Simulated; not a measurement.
# Calculated records

```cif
data_ir
_symmetry_space_group_name_H-M 'P 1'
_symmetry_Int_Tables_number 1
_cell_length_a 2.7153
_cell_length_b 2.7153
_cell_length_c 44.8800
_cell_angle_alpha 90.000
_cell_angle_beta 90.000
_cell_angle_gamma 90.000
_cell_volume 330.89
loop_
_atom_site_label
_atom_site_type_symbol
_atom_site_fract_x
_atom_site_fract_y
_atom_site_fract_z
_atom_site_occupancy
Ir1 Ir 0.00000 0.00000 0.20040 1
Ir2 Ir 0.50000 0.50000 0.24157 1
Ir3 Ir 0.00000 0.00000 0.28528 1
Ir4 Ir 0.50000 0.50000 0.32888 1
Ir5 Ir 0.00000 0.00000 0.37166 1
Ir6 Ir 0.50000 0.50000 0.41444 1
Ir7 Ir 0.00000 0.00000 0.45722 1
Ir8 Ir 0.50000 0.50000 0.50000 1
Ir9 Ir 0.00000 0.00000 0.54278 1
Ir10 Ir 0.50000 0.50000 0.58556 1
Ir11 Ir 0.00000 0.00000 0.62834 1
Ir12 Ir 0.50000 0.50000 0.67112 1
Ir13 Ir 0.00000 0.00000 0.71472 1
Ir14 Ir 0.50000 0.50000 0.75843 1
Ir15 Ir 0.00000 0.00000 0.79960 1
_calc_subject 'Surface bands of Ir(100), 15 layers'
_calc_method 'plane-wave DFT, PBE, built-in PAW (and 1 further level or step)'
_calc_program 'unnamed code'
_calc_settings_of_one_run 'cutoff 420 eV, 14×14×1 k-mesh, Fermi-Dirac occupations, smearing width 0.05 eV, surface Ir(100), 15 layers'
_calc_cost '5 runs, 32 min in all on 8 threads of Intel Xeon at 2.70GHz, shared host (the runs of this entry)'
_calc_notes 'The program’s warnings: xc potential rough in thin density. The slab has an inversion centre, so with spin-orbit coupling every level stays doubly degenerate, and a Rashba splitting of one face can’t be read off as a split pair. The in-plane lattice is held at a typed value, so part of the relaxation answers the strain against the functional’s own lattice constant. Image-potential states are missing at this level, since the potential falls off too fast in the vacuum.'
_calc_work_function '5.54 eV'
_calc_surface_weighted_level_nearest_the_fermi_level_at_the_zone_centre '0.984 eV'
_calc_surface_weighted_level_nearest_the_fermi_level_at_m '1.45 eV'
_calc_surface_weighted_level_nearest_the_fermi_level_at_x '-0.230 eV'
```

[Logs are printed without paths, hosts, clocks, repeated set-up lines and the standing remarks that a program may print on its own settings, such as how far it seeks lower states.]

[Hosts, paths, dates, database ids (printed as entryN), source tags and the programs' standing remarks are cut or masked in the printed files.]

[Maps of the electrostatic potential energy from the program leave out the sawtooth potential of an applied field or a dipole correction, so their vacuum need not be flat; planar profiles and work functions include it.]
